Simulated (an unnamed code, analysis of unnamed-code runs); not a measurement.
## Vibrations at Mg_B in BP (F-43m)

Aim: the vibrational modes that Mg_B brings to BP (F-43m) at charge −1. Model: a cell of 64 host atoms with 1 B taken out and 1 Mg put in, relaxed beforehand.

Calculated with the unnamed code; plane-wave PAW DFT, r2SCAN; finite-displacement force constants among the atoms nearest to a defect, the others at rest.

### Step 1. The structure

The cell holds 64 atoms: 31 B, 32 P and 1 Mg. Its edges and angles: a = 9.073 Å, b = 9.073 Å, c = 9.073 Å, α = 90.0°, β = 90.0°, γ = 90.0°. It derives from BP (space group F-43m). Nearest the centre at fractional (0.500, 0.500, 0.500): Mg57 at 0.01 Å, P46 at 2.27 Å, P53 at 2.27 Å, P8 at 2.27 Å, P31 at 2.27 Å, B44 at 3.27 Å, B59 at 3.27 Å, B42 at 3.27 Å. The cell carries charge −1.

The cell's shortest repeat is 9.1 Å.

### Step 2. Vibrational modes, charge −1

Forces under small displacements give the force constants. A mode that lives on the defect needs only the atoms around it, at up to six displacements each.

The 5 atoms nearest to the defect's starting centre are displaced in turn, the others stay at rest.

Input file phon.qm1/input.yaml:

```yaml
crystal:
  lattice:
    - [9.07280782, 0.0, 0.0]
    - [0.0, 0.0, -9.07280782]
    - [0.0, 9.07280782, 0.0]
  atoms:
    - { symbol: B, position: [-0.00050754869, 0.0002768335, -0.00016578558] }
    - { symbol: B, position: [-0.00056381408, 0.25034974636, 0.24991038512] }
    - { symbol: B, position: [0.24957266075, 0.00021202678, 0.24990348991] }
    - { symbol: B, position: [0.24957377173, 0.25034561683, -0.00022956525] }
    - { symbol: P, position: [0.12180963344, 0.12258186211, 0.37630309474] }
    - { symbol: P, position: [0.1218062268, 0.37674307794, 0.12214099911] }
    - { symbol: P, position: [0.37597414826, 0.12258625273, 0.12214618734] }
    - { symbol: P, position: [0.35498921424, 0.35576989735, 0.35532725251] }
    - { symbol: B, position: [-0.00049824891, 0.00027166449, 0.49983551] }
    - { symbol: B, position: [-0.00043036501, 0.25034482055, 0.74976643096] }
    - { symbol: B, position: [0.24957263879, 0.00034213795, 0.7497662767] }
    - { symbol: B, position: [0.24447662467, 0.24524696244, 0.49880858612] }
    - { symbol: P, position: [0.12473992435, 0.12551407688, 0.87459803144] }
    - { symbol: P, position: [0.12441641222, 0.37544739148, 0.62466658853] }
    - { symbol: P, position: [0.37467734918, 0.12518866235, 0.62466806002] }
    - { symbol: P, position: [0.37467507633, 0.37544589617, 0.87492239912] }
    - { symbol: B, position: [-0.00051009173, 0.50027644886, -0.00016300666] }
    - { symbol: B, position: [-0.00042960775, 0.75020847674, 0.24990419646] }
    - { symbol: B, position: [0.2444730791, 0.49924978945, 0.24480546763] }
    - { symbol: B, position: [0.24957217259, 0.7502083033, -9.981604e-05] }
    - { symbol: P, position: [0.12441513685, 0.62510581206, 0.37500730308] }
    - { symbol: P, position: [0.12473912079, 0.87504018111, 0.12507144012] }
    - { symbol: P, position: [0.37467545738, 0.62510896337, 0.12474758439] }
    - { symbol: P, position: [0.37467733392, 0.87536389418, 0.37500281267] }
    - { symbol: B, position: [-0.0004972125, 0.50027538276, 0.49983654093] }
    - { symbol: B, position: [-0.00056435923, 0.75020219323, 0.74976100492] }
    - { symbol: B, position: [0.24447114145, 0.50130628431, 0.75486831164] }
    - { symbol: B, position: [0.24448124319, 0.75530087399, 0.50086386646] }
    - { symbol: P, position: [0.12180287865, 0.62380966621, 0.87753299972] }
    - { symbol: P, position: [0.12181169341, 0.87796674235, 0.6233684707] }
    - { symbol: P, position: [0.35499353162, 0.64477942212, 0.64434288674] }
    - { symbol: P, position: [0.37597393148, 0.87796715439, 0.8775243007] }
    - { symbol: B, position: [0.49950379009, 0.00027717288, -0.0001667595] }
    - { symbol: B, position: [0.49847686841, 0.24525272564, 0.24481469099] }
    - { symbol: B, position: [0.74942998634, 0.00034428191, 0.24990840338] }
    - { symbol: B, position: [0.74942985906, 0.25035019387, -9.428434e-05] }
    - { symbol: P, position: [0.62433222516, 0.12519088119, 0.37501444802] }
    - { symbol: P, position: [0.6243296761, 0.37545406917, 0.12475221842] }
    - { symbol: P, position: [0.87425925424, 0.12551979452, 0.12507924499] }
    - { symbol: P, position: [0.87458726675, 0.37545017857, 0.37501246019] }
    - { symbol: B, position: [0.49950221747, 0.00027593662, 0.49983550214] }
    - { symbol: B, position: [0.50053919418, 0.24525197599, 0.7548601174] }
    - { symbol: B, position: [0.74942992113, 0.00020806479, 0.74976103852] }
    - { symbol: B, position: [0.75452886375, 0.24525105927, 0.50087139321] }
    - { symbol: P, position: [0.62303916854, 0.12258349465, 0.87752984436] }
    - { symbol: P, position: [0.64398044241, 0.35579198501, 0.64431518871] }
    - { symbol: P, position: [0.87719847807, 0.12257957701, 0.62336726568] }
    - { symbol: P, position: [0.87718800318, 0.37674434623, 0.8775248398] }
    - { symbol: B, position: [0.49949968336, 0.50027614287, -0.00016384666] }
    - { symbol: B, position: [0.50054004142, 0.75530198893, 0.24480961615] }
    - { symbol: B, position: [0.75452107982, 0.50131132197, 0.24482051606] }
    - { symbol: B, position: [0.74943025499, 0.75020203789, -0.00023353411] }
    - { symbol: P, position: [0.64397645483, 0.64475505142, 0.35535615474] }
    - { symbol: P, position: [0.62303932498, 0.87797102091, 0.1221383033] }
    - { symbol: P, position: [0.87718949676, 0.62380975371, 0.12214861555] }
    - { symbol: P, position: [0.87719343084, 0.87796601194, 0.37630238697] }
    - { symbol: Mg, position: [0.49945642016, 0.50027042488, 0.49983537656] }
    - { symbol: B, position: [0.49847609862, 0.75529836677, 0.75485672764] }
    - { symbol: B, position: [0.75451870867, 0.49924194685, 0.75485259198] }
    - { symbol: B, position: [0.75452471663, 0.75529393143, 0.49879928554] }
    - { symbol: P, position: [0.62432884154, 0.62509886287, 0.87492098642] }
    - { symbol: P, position: [0.62433088312, 0.87536021463, 0.62465712728] }
    - { symbol: P, position: [0.87458702392, 0.62510015796, 0.62466060542] }
    - { symbol: P, position: [0.87425799284, 0.87503221934, 0.87459068339] }
  host:
    repeats: [2, 2, 2]
    atoms:
      - { symbol: B, position: [0.0, 0.0, 0.0] }
      - { symbol: B, position: [0.0, 0.5, 0.5] }
      # ... 6 more atoms of the perfect host
total_charge: -1
basis:
  ecutwfc: 500
  xc_grid: 2
hamiltonian:
  xc: r2scan
kpoints:
  mp_grid: { grid: [1, 1, 1] }
scf:
  occupations: { method: fermi_dirac, width: 0.01 }
  max_iter: 60
output: {}
checkpoint:
  read: "../qm1.relax_smeared.run"
  write: "../phon.qm1.run"
  compress: false
  write_wavefunctions: false
  write_every: 100000
phonons:
  supercell: [1, 1, 1]
  displaced_sites: [7, 30, 45, 52, 56]
```

Run with:

```bash
> dft run input.yaml --threads 4 --pin off --max-ram 7536MiB --backend cpu --events-out ev --progress --plain --runs-dir out
```

Numbers of over 12 decimals in the logs are rounded to 6 here.

The log of the run:

```text
[... repeated set-up lines and file paths are left out, and long positions are rounded to six places ...]
Warning: the atoms were moved onto the symmetric positions of the space group found under crystal.symmetry.tolerance 1.0e-5 (fractional; [...]
Warning: basis.xc_grid 2: finite-displacement phonons take 5 at the least, and a number is run as typed, so the frequencies can be off [figures from the program's tests cut]
Warning: checkpoint.read: the run can stay near the saved state's solution: 53 site(s) moved relative to the saved geometry (max |Δs| = 6.126e-6 fractional); [...]
Engine: dft, aarch64-unknown-linux-gnu
Pseudopotentials: kind: paw
Pseudopotential: B, paw, valence charge 3, recommended cutoff 500 eV (meta_gga), B.paw
Pseudopotential: P, paw, valence charge 5, recommended cutoff 500 eV (meta_gga), P.paw
Pseudopotential: Mg, paw, valence charge 10, recommended cutoff 500 eV (meta_gga), Mg.paw
Functional definition: r2SCAN
  parameter k0 = 0.174
  parameter k1 = 0.065
  parameter a1 = 4.9479
  exchange = r2scan_x(k0 = k0, k1 = k1, a1 = a1)
  correlation = r2scan_c
Crystal: 64 atoms, lattice volume = 746.836 Å³
Basis set: ecut = 500 eV, 18949 PW (Γ), exchange–correlation on 144×144×144 points (8 copies of the dense FFT grid, shifted against one another)
Bands: 196, of which v1, the nominal top of the filled ones, is band 132 counted from 1 (131 counted from 0)
Symmetry: 4 space group operations
k-points: 1
Non-local potential: B, projectors of the file, l = 0: 2, l = 1: 2, l = 2: 1
Non-local potential: P, projectors of the file, l = 0: 2, l = 1: 2, l = 2: 2
Non-local potential: Mg, projectors of the file, l = 0: 3, l = 1: 2, l = 2: 1
PAW form: soft (Blöchl's): semilocal exchange-correlation on the pseudo side does not see the compensation charge
PAW frozen core: B, regenerated for the run's functional (the file was generated under x = pbe(κ = 0.804, μ = 0.219515), c = pbe(β = 0.066725))
PAW frozen core: P, regenerated for the run's functional (the file was generated under x = pbe(κ = 0.804, μ = 0.219515), c = pbe(β = 0.066725))
PAW frozen core: Mg, regenerated for the run's functional (the file was generated under x = pbe(κ = 0.804, μ = 0.219515), c = pbe(β = 0.066725))
PAW one-centre angular grid: B, 302 points (default); XC on 160 Gauss nodes
PAW one-centre angular grid: P, 302 points (default); XC on 160 Gauss nodes
PAW one-centre angular grid: Mg, 302 points (default); XC on 224 Gauss nodes
Initial density: read from a saved state, or passed on in memory by an earlier SCF of this step, an earlier step, the calling program or the single point that the run made first, carried with its atoms to this geometry
Initial wavefunctions: pseudopotential atomic-orbital guess
Functional: x = r2scan, c = r2scan; τ floored in thin density (d = 2e-4 eV/Å³)
iter 1 solved again at ethr=2.61e-8 eV; its pass at ethr=3.10e-3 eV (dr2=6.88e-5 eV) is discarded
SCF iter   1: F=—  HF=-31083.183578 eV  |F-HF|=—  |Δ(HF+E_count)|=         —  Δρ=1.16e-6  dr2=8.38e-9  dr2_τ=7.44e-8  ethr=2.61e-8  ⟨swp⟩=15.0  Hψ=1867  notcnv=0
preconditioner: auto → Resta (q_TF=auto, 2.294 Å⁻¹)  ε∞=4.6  [insulator: Δε(μ)=1.126 eV  Ē_g=11.401 eV  σ=0.010 eV  W_gap=1.00  n_scr=146 (ndim 8)  ℏωp=21.7 eV  f_vac=0.000  D(μ)=0.00/eV (n_scr^D=0)  ε∞_Penn≈4.6]
SCF iter   2: F=—  HF=-31083.184144 eV  |F-HF|=—  |Δ(HF+E_count)|=   5.65e-4  Δρ=7.33e-7  dr2=3.23e-9  dr2_τ=8.72e-11  ethr=3.17e-12  ⟨swp⟩=4.0  Hψ=507  notcnv=0
SCF iter   3: F=—  HF=-31083.184144 eV  |F-HF|=—  |Δ(HF+E_count)|=   2.35e-9  Δρ=1.70e-7  dr2=2.53e-10  dr2_τ=5.71e-11  ethr=1.22e-12  ⟨swp⟩=2.0  Hψ=271  notcnv=0
SCF iter   4: F=-31083.184144 eV  HF=-31083.184144 eV  |F-HF|=3.64e-12  |Δ(HF+E_count)|=  9.09e-11  Δρ=7.66e-8  dr2=2.37e-11  dr2_τ=4.28e-12  ethr=1.00e-12  ⟨swp⟩=23.0  Hψ=1021  notcnv=0
SCF 1 converged in 4 iterations: F = -31083.184144 eV  dr2 = 2.37e-11
[...]
SCF 2 converged in 2 iterations: F = -31083.184144 eV  dr2 = 6.22e-12
Symmetry: 1 space group operations
[...]
SCF 3 converged in 6 iterations: F = -31083.184095 eV  dr2 = 4.98e-12
[...]
SCF 4 converged in 4 iterations: F = -31083.184094 eV  dr2 = 1.24e-12
Symmetry: 2 space group operations
[...]
SCF 5 converged in 7 iterations: F = -31083.184078 eV  dr2 = 4.32e-13
[...]
SCF 6 converged in 3 iterations: F = -31083.184074 eV  dr2 = 3.99e-12
[...]
SCF 7 converged in 7 iterations: F = -31083.184077 eV  dr2 = 4.35e-13
[...]
SCF 8 converged in 4 iterations: F = -31083.184075 eV  dr2 = 9.44e-13
[...]
SCF 9 converged in 7 iterations: F = -31083.184077 eV  dr2 = 4.32e-13
[...]
SCF 10 converged in 4 iterations: F = -31083.184075 eV  dr2 = 8.17e-13
[...]
SCF 11 converged in 7 iterations: F = -31083.184076 eV  dr2 = 4.18e-13
[...]
SCF 12 converged in 4 iterations: F = -31083.184076 eV  dr2 = 9.33e-13
SCF converged after 2 iterations
Free energy (F): -31083.184144 eV
Harris-Foulkes:  -31083.184144 eV  (|F-HF|=1.09e-11)
Internal energy: -31083.184144 eV  (E = F + TS)
E sigma→0 (E₀):  -31083.184144 eV
Fermi energy:    10.276677 eV
--- Per-component energies (eV) ---
  E_band       = 335.400436
  E_kinetic    = 3987.442224
  E_local      = -3886.446469  (includes V_loc(G=0)·N_el)
  E_nonlocal   = 1503.400628
  E_hartree    = 1220.619214
  E_xc         = -2935.362662
  E_vxc        = -3492.304709  (∫ρ·V_xc dr)
  E_paw        = -21203.589472  (= ΣΔE_a)
  E_vpaw       = -377.740146  (= ΣTr[D̂ρ^β])
  E_aug_tail   = -0.000034  (compensation charges beyond the density's cutoff)
  E_vtau       = 159.810514  (kinetic-family band-sum trace: ∫τ·v_τ [+ j·A + Jᵃ·Aᵃ] dr)
  E_ewald      = -9765.742711
  E_core_change = -3.504861  (= ΣΔE_core)
  E_smearing   = -0.000000  (= −TS)
  E_closure    = -0.000000  (closes the sum)
  E_deformation_potential = -16.403878  (in the stress; not in F)
  Σ components = -31083.184144   (vs F -31083.184144, Δ=0.00e0)
--- Forces (eV/Å), atoms counted from 1 ---
  atom   1  B      0.00042658     0.00000000     0.00000000
  atom   2  B     -0.00035467    -0.00047182     0.00047182
  [... 5 atoms left out ...]
  atom   8  P      0.00080968     0.00038240    -0.00038240
  [... 22 atoms left out ...]
  atom  31  P      0.00080968    -0.00038240     0.00038240
  [... 10 atoms left out ...]
  atom  42  B     -0.00046248     0.00039611     0.00039611
  [... 1 atom left out ...]
  atom  44  B      0.00030166    -0.00012770     0.00040742
  [... 1 atom left out ...]
  atom  46  P      0.00046877     0.00002364     0.00002364
  [... 4 atoms left out ...]
  atom  51  B      0.00030166    -0.00040742     0.00012770
  [... 1 atom left out ...]
  atom  53  P      0.00046877    -0.00002364    -0.00002364
  [... 3 atoms left out ...]
  atom  57  Mg     0.00024394    -0.00000000    -0.00000000
  [... 1 atom left out ...]
  atom  59  B      0.00030166     0.00040742    -0.00012770
  atom  60  B      0.00030166     0.00012770    -0.00040742
  [... 4 atoms left out ...]
  max |Σ_I F_I| component: 1.62e-3 eV/Å
--- Band table (eV) ---
  k-point 0: bands = ["-67.3387", "-32.4612", "-32.4612", "-32.4612", [... 188 left out ...] "16.3409", "16.3410", "16.3412", "16.3989"]
--- Phonons: 10 displaced members + reference (amplitude 0.0025 Å, Σ member SCF iterations 53) ---
  symmetry images taken by strict's conditions (phonons.symmetry_images: auto; settled by no image being taken that strict refuses)
  force constants formed among 5 of 64 sites (P 7, P 30, P 45, P 52, Mg 56); the other 59 at rest. The modes move the named sites alone.
  the frequencies, the zero-point energy and the sums are of the block with the acoustic sum rule laid on its rows. Row sums over every site: 2.2e-2 eV/Å² at the most
  transpose residual: 9.5e-5 eV/Å²
  largest component of a force at the reference: 8.1e-4 eV/Å on a named site, 8.9e-4 eV/Å on a site at rest
  frequencies among the named sites at Γ of the cell (cm⁻¹): 170.11 170.19 170.25 421.61 442.41 442.42 442.43 455.31 455.31 455.80 455.80 455.80 550.36 550.37 550.38
  unstable modes among the named sites: 0
  frequencies as built, with no sum rule (cm⁻¹): 170.33 170.44 170.57 421.55 442.34 442.34 442.36 455.24 455.25 455.73 455.74 455.74 550.47 550.47 550.48
  zero-point energy: 0.383642 eV/cell   skipped modes (ω ≤ 0): 0
  not written: the harmonic force-constant file, the file of eigenvectors (these modes' are written with the force constants), the density of states and the dispersion, which are of every site
```

It took 71 s on 4 threads of Arm Neoverse V1, shared host; peak memory 1.2 GiB; 4.5 min of CPU time.

The column dr2 measures how far the density is from self-consistency, as an energy; F and HF (Harris–Foulkes) agree once it is small.

Frequencies (cm⁻¹): 170, 170, 170, 422, 442, 442, 442, 455, 455, 456, 456, 456, 550, 550, 550.

The highest modes, neighbours within 0.3 cm⁻¹ together, with the atoms that hold the largest share of the mass-weighted motion:

| mode (cm⁻¹) | modes | mostly on | share |
| --- | --- | --- | --- |
| 550 | 3 | Mg57 | 0.53 |
| 456 | 3 | 4 P atoms | 1.00 |
| 455 | 2 | 4 P atoms | 1.00 |
| 442 | 3 | 4 P atoms | 1.00 |
| 422 | 1 | 4 P atoms | 1.00 |

Displacements in the mode at 550 cm⁻¹ (one member of the set), the longest set to 1:

```csv
atom,x,y,z
Mg57,0.00,0.71,-0.71
P8,-0.37,-0.32,0.32
P31,0.37,-0.32,0.32
P46,0.00,0.06,-0.06
P53,0.00,0.06,-0.06
```

The same force constants with one atom's mass changed (harmonic; one of equivalent atoms and modes; a selection: the three modes with most weight on each atom were tried, and rows pass where the shift fits the atom's share).

```
atom  mass (u)  new mass (u)  mode (cm⁻¹)  with the new mass (cm⁻¹)  old over new
Mg57    24.305        25.983          550                       541         1.018
```

### Step 3. Results

| Property | Result |
| --- | --- |
| atoms displaced | 5 |
| highest modes | 550 (3 modes), 456 (3 modes), 455 (2 modes), 442 (3 modes) cm⁻¹ |
| highest mode lies on | Mg57, share 0.53 |

In words: The highest mode among the displaced atoms lies at 550 cm⁻¹, with a share of 0.53 on Mg57. No mode lies more than 3 % above the host's highest zone-centre mode (807 cm⁻¹, from a linear-response run of the host's unit cell, which may be at another functional or a lower cutoff, so it is good to some per cent); those near or below it would mix with host modes that the held atoms shut out, so they aren't local modes for certain. In the relaxed cell the nearest neighbours of Mg57 are P8 at 2.27 Å, P31 at 2.27 Å and P46 at 2.27 Å. Limits: harmonic modes at zero temperature, the far atoms held, one cell of 64 atoms sampled at the zone centre, and r2SCAN's own bond lengths, which move frequencies by a few per cent. The run warns that the grid of the exchange–correlation energy is coarse for finite displacements.

[Logs are printed without paths, hosts, clocks, repeated set-up lines and the standing remarks that a program may print on its own settings, such as how far it seeks lower states.]

[Hosts, paths, dates, database ids (printed as entryN), source tags and the programs' standing remarks are cut or masked in the printed files.]

[For some hosts the program warned that the k-mesh of the response run may be too coarse for force constants and the static dielectric constant; such warnings are not shown here.]
